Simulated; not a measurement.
## V_La in LiLaO2 (P2_1/c): charge-transition levels and formation energies

Charge states of V_La in LiLaO2 (P2_1/c), set against the band edges. Model: a cell of 64 host atoms with 1 La taken out.

Program: an electronic-structure code. Level of theory: place-levels on PBEsol runs: charge-transition levels and formation energies with image-charge correction and potential alignment at the atomic sites. Results are calculated unless marked as measured.

## Step 1: The structure

The cell holds 63 atoms: 16 Li, 15 La and 32 O. Its edges and angles: a = 10.981 Å, b = 9.563 Å, c = 10.981 Å, α = 111.2°, β = 111.8°, γ = 111.1°. It derives from LiLaO2 (space group P2_1/c). Nearest the centre at fractional (0.313, 0.498, 0.614): O60 at 2.41 Å, O48 at 2.45 Å, O45 at 2.46 Å, O33 at 2.48 Å, O56 at 2.50 Å, O39 at 2.53 Å, O40 at 2.54 Å, Li7 at 2.75 Å.

Screening for the image-charge correction: ε∞ = (4.50, 4.58, 4.51), ε0 = principal values (19.87, 20.07, 24.42), from a response run on this crystal (DFPT, PBEsol) at that run's own cell.

The cell's shortest repeat is 9.6 Å.

## Step 2: The runs of each charge state

Levels follow from differences of total energies between charge states, each relaxed by itself.

Each atom starts 0.05 Å or so off its site in a random direction. Forces are taken at one point at (¼, ¼, ¼). The cell holds 3 electrons more than the neutral one, with a uniform background that keeps it neutral on the whole.

The sampling was tested on the host first: at the k-points planned (1x1x1 shifted 0.25 0.25 0.25) its energy lies -0.001 eV an atom from the dense-mesh value, under the bound of 0.02 eV set for this test; that bounds the host's error, not the defect's.

One state's input; the others differ in charge, spin, start and seed, and in occupations where the table says so.

Input file qm3.relax/input.yaml:

```yaml
crystal:
  lattice:
    - [-7.10172383, 6.15869257, 5.67639954]
    - [4.55785073, -6.15869257, 5.72242795]
    - [7.10172383, 6.15869257, -5.67639954]
  atoms:
    - { symbol: Li, position: [0.33570452, 0.3238903, 0.34722589] }
    - { symbol: Li, position: [0.33570452, 0.8238903, 0.84722589] }
    - { symbol: Li, position: [0.83570452, 0.3238903, 0.84722589] }
[... 2 atom lines left out ...]
    - { symbol: Li, position: [0.02333559, 0.9261097, 0.76181421] }
[... 1 atom line left out ...]
    - { symbol: Li, position: [0.52333559, 0.9261097, 0.26181421] }
[... 1 atom line left out ...]
    - { symbol: Li, position: [0.16429548, 0.6761097, 0.15277411] }
[... 2 atom lines left out ...]
    - { symbol: Li, position: [0.47666441, 0.0738903, 0.73818579] }
[... 2 atom lines left out ...]
    - { symbol: Li, position: [0.97666441, 0.5738903, 0.73818579] }
[... 5 atom lines left out ...]
    - { symbol: La, position: [0.11615433, 0.75212254, 0.56559107] }
[... 1 atom line left out ...]
    - { symbol: La, position: [0.61615433, 0.75212254, 0.06559107] }
    - { symbol: La, position: [0.18653146, 0.00212254, 0.38596821] }
    - { symbol: La, position: [0.18653146, 0.50212254, 0.88596821] }
[... 3 atom lines left out ...]
    - { symbol: La, position: [0.38384567, 0.74787746, 0.43440893] }
    - { symbol: La, position: [0.88384567, 0.24787746, 0.43440893] }
[... 2 atom lines left out ...]
    - { symbol: O, position: [0.12729314, 0.55250471, 0.66469353] }
[... 5 atom lines left out ...]
    - { symbol: O, position: [0.61218881, 0.69749529, 0.82478842] }
    - { symbol: O, position: [0.37270686, 0.44749529, 0.83530647] }
[... 4 atom lines left out ...]
    - { symbol: O, position: [0.38781119, 0.80250471, 0.67521158] }
[... 2 atom lines left out ...]
    - { symbol: O, position: [0.08328271, 0.18499896, 0.47130777] }
[... 7 atom lines left out ...]
    - { symbol: O, position: [0.41671729, 0.31500104, 0.52869223] }
[... 3 atom lines left out ...]
    - { symbol: O, position: [0.21369119, 0.43499896, 0.35171625] }
[... 2 atom lines left out ...]
    - { symbol: O, position: [0.71369119, 0.93499896, 0.35171625] }
  supercell: [1, 1, 1]
  defects: [{ vacancy: 16 }]
total_charge: -3
basis:
  ecutwfc: 420
  xc_grid: 2
hamiltonian:
  xc: pbesol
kpoints:
  mp_grid: { grid: [1, 1, 1], shift: [0.25, 0.25, 0.25] }
scf:
  occupations: { method: fixed }
  max_iter: 80
output:
  forces: true
  charged_corrections:
    epsilon: [4.5, 4.58, 4.51]
    static_epsilon: [[20.94, 0.0, 1.74], [0.0, 19.87, 0.0], [1.74, 0.0, 23.55]]
relax:
  f_tol: 0.02
  max_steps: 80
  random_displacement: { amplitude: 0.05, seed: 2570 }
checkpoint:
  write: "../qm3.relax.run"
  compress: false
  write_wavefunctions: true
  write_every: 100000
```

Started as:

```
dft run input.yaml --threads 4 --pin off --max-ram 14131MiB --backend cpu --events-out ev --progress --plain --runs-dir out
```

Defect states can disperse in a cell of this size, so the energy is taken again at a 2×2×2 shifted mesh, on the relaxed structure.

The run of this state that the levels use, under PBEsol:

Input file qm3.point/input.yaml:

```yaml
crystal:
  checkpoint: "../qm3.relax.run"
  host: checkpoint
total_charge: -3
basis:
  ecutwfc: 420
  xc_grid: 2
hamiltonian:
  xc: pbesol
kpoints:
  mp_grid: { grid: [2, 2, 2], shift: [0.5, 0.5, 0.5] }
scf:
  occupations: { method: fermi_dirac, width: 0.01 }
  max_iter: 80
output:
  forces: true
  eigenvalues: true
  charged_corrections:
    epsilon: [4.5, 4.58, 4.51]
    static_epsilon: [[20.94, 0.0, 1.74], [0.0, 19.87, 0.0], [1.74, 0.0, 23.55]]
    defect_position: [0.313469, 0.497877, 0.614032]
  eigenstates: { localisation: true }
  populations: true
checkpoint:
  read: "../qm3.relax.run"
  write: "../qm3.point.run"
  compress: false
  write_wavefunctions: false
  write_every: 100000
```

Relaxations under PBEsol at one point at (¼, ¼, ¼); times on 4 threads of Arm Neoverse V1, shared host:

| charge | moment (μB) | occupations | outcome | steps | largest displacement against the far atoms (Å) | time |
| --- | --- | --- | --- | --- | --- | --- |
| −3 | 0 | fixed | converged | 10 | 1.05 | 97 s |
| −2 | 1 | fixed | converged | 13 | 1.04 | 6.7 min |
| −1 | 0 | fixed | not converged | - | - | 43 s |
| −1 | 0 | fermi-dirac | converged | 15 | 1.05 | 3.5 min |
| −1 | 2 | fixed | converged | 14 | 1.06 | 7.3 min |
| 0 | 1 | fixed | converged | 15 | 1.07 | 10 min |
| 0 | 3 | fixed | converged | 15 | 1.06 | 7.6 min |
| +1 | 0 | fixed | not converged | - | - | 44 s |
| +1 | 0 | fermi-dirac | converged | 15 | 1.08 | 3.1 min |
| +1 | 2 | fixed | converged | 15 | 1.07 | 8.1 min |

Single points under PBEsol at a 2×2×2 shifted mesh; times on 4 threads of Arm Neoverse V1, shared host:

| charge | moment (μB) | occupations | outcome | time |
| --- | --- | --- | --- | --- |
| −3 | 0 | fermi-dirac | converged | 69 s |
| −2 | 1 | fermi-dirac | converged | 4 min |
| −1 | 0 | fermi-dirac | converged | 94 s |
| −1 | 2 | fermi-dirac | converged | 4.4 min |
| 0 | 1 | fermi-dirac | converged | 3.6 min |
| 0 | 3 | fermi-dirac | converged | 3.6 min |
| +1 | 0 | fermi-dirac | converged | 89 s |
| +1 | 2 | fermi-dirac | converged | 4.2 min |

Distances (Å) from the ideal centre to the nearest atoms after relaxation with PBEsol:

| charge | moment (μB) | 1. | 2. | 3. | 4. | 5. | 6. |
| --- | --- | --- | --- | --- | --- | --- | --- |
| −3 | 0 | Li 1.73 | O 2.60 | Li 2.61 | O 2.63 | O 2.63 | O 2.65 |
| −2 | 1 | Li 1.75 | O 2.59 | O 2.63 | O 2.63 | Li 2.64 | O 2.68 |
| −1 | 0 | Li 1.72 | O 2.59 | O 2.63 | Li 2.64 | O 2.64 | O 2.68 |
| −1 | 2 | Li 1.73 | O 2.59 | O 2.62 | Li 2.62 | O 2.65 | O 2.68 |
| 0 | 1 | Li 1.72 | O 2.61 | O 2.61 | O 2.66 | Li 2.66 | O 2.68 |
| 0 | 3 | Li 1.73 | O 2.62 | O 2.62 | O 2.64 | O 2.68 | O 2.69 |
| +1 | 0 | Li 1.70 | O 2.61 | O 2.62 | Li 2.63 | O 2.68 | O 2.68 |
| +1 | 2 | Li 1.71 | O 2.61 | O 2.62 | O 2.66 | O 2.69 | O 2.69 |

[end of part 1 of 3]

[Logs are printed without paths, hosts, clocks, repeated set-up lines and the standing remarks that a program may print on its own settings, such as how far it seeks lower states.]

[Hosts, paths, dates, database ids (printed as entryN), source tags and the programs' standing remarks are cut or masked in the printed files.]

[Where a table of states has a column of steps, it counts the stored structures, which are thinned; the runs took as many ionic steps or more.]

[A defect's name tells the site on which it was built; relaxed atoms can leave that site.]

[For some hosts the program warned that the k-mesh of the response run may be too coarse for force constants and the static dielectric constant; such warnings are not shown here.]
